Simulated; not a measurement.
Entries from a set of simulations; values are calculated unless marked as measured.

**CsNa (built on the sites of a database entry of LiAg): phonons and vibrational spectra**

The structure is cubic, space group Pm-3m (No. 221). Conventional cell: a = 5.096 Å, b = 5.096 Å, c = 5.096 Å, α = 90.00°, β = 90.00°, γ = 90.00°. Nearest to Cs lie 8 Na at 4.41 Å. Nearest to Na lie 8 Cs at 4.41 Å. Farther neighbours are not listed.

```
Cs Na
1.0
     5.09625    0.00000    0.00000
     0.00000    5.09625    0.00000
     0.00000    0.00000    5.09625
Cs Na
1 1
Direct
  0.00000 0.00000 0.00000
  0.50000 0.50000 0.50000
```

* method: DFT PBEsol, scalar-relativistic, plane waves, PAW
* program: unnamed code
* settings of one run: cutoff 420 eV, 8×8×8 k-mesh, 2×2×2 q-mesh, Methfessel-Paxton occupations, smearing width 0.15 eV
* cost: 2 runs, 54 s in all on 4 threads of Arm Neoverse V2, shared host (the runs of this entry)
* notes: The structure was built from a prototype and need not be the compound’s stable phase. The program’s warnings: vibrations at or below zero. With no gap, or one that is small against the smearing, the frequencies hang on the k mesh and the smearing, most of all near Kohn anomalies. Spin-orbit coupling is left out, which can matter for the heavy elements here. The starting cell was built on a prototype and not taken from a measurement, so the phase need not exist. These are harmonic frequencies at zero temperature: anharmonic shifts, linewidths and thermal expansion are left out.
* space group (within 0.01 Å): Pm-3m
* volume per atom: 66.2 Å³
* electronic character: no gap on this mesh
* highest optical mode at the zone centre (no LO-TO term): 79.8 cm⁻¹
* lowest optical zone-centre mode: 79.8 cm⁻¹
* lowest mode on the q mesh (acoustic modes at Γ apart): 5.8 cm⁻¹
* highest frequency on the path or at a solved wavevector: 79.8 cm⁻¹
* imaginary modes on the 2×2×2 q mesh: none

No mode is imaginary at the 4 irreducible wavevectors solved, but between them the interpolated path dips to 5.3i cm⁻¹, so stability is not settled. The optical modes at Γ form one degenerate level at 80 cm⁻¹.

[Logs are printed without paths, hosts, clocks, repeated set-up lines and the standing remarks that a program may print on its own settings, such as how far it seeks lower states.]

[Hosts, paths, dates, database ids (printed as entryN), source tags and the programs' standing remarks are cut or masked in the printed files.]
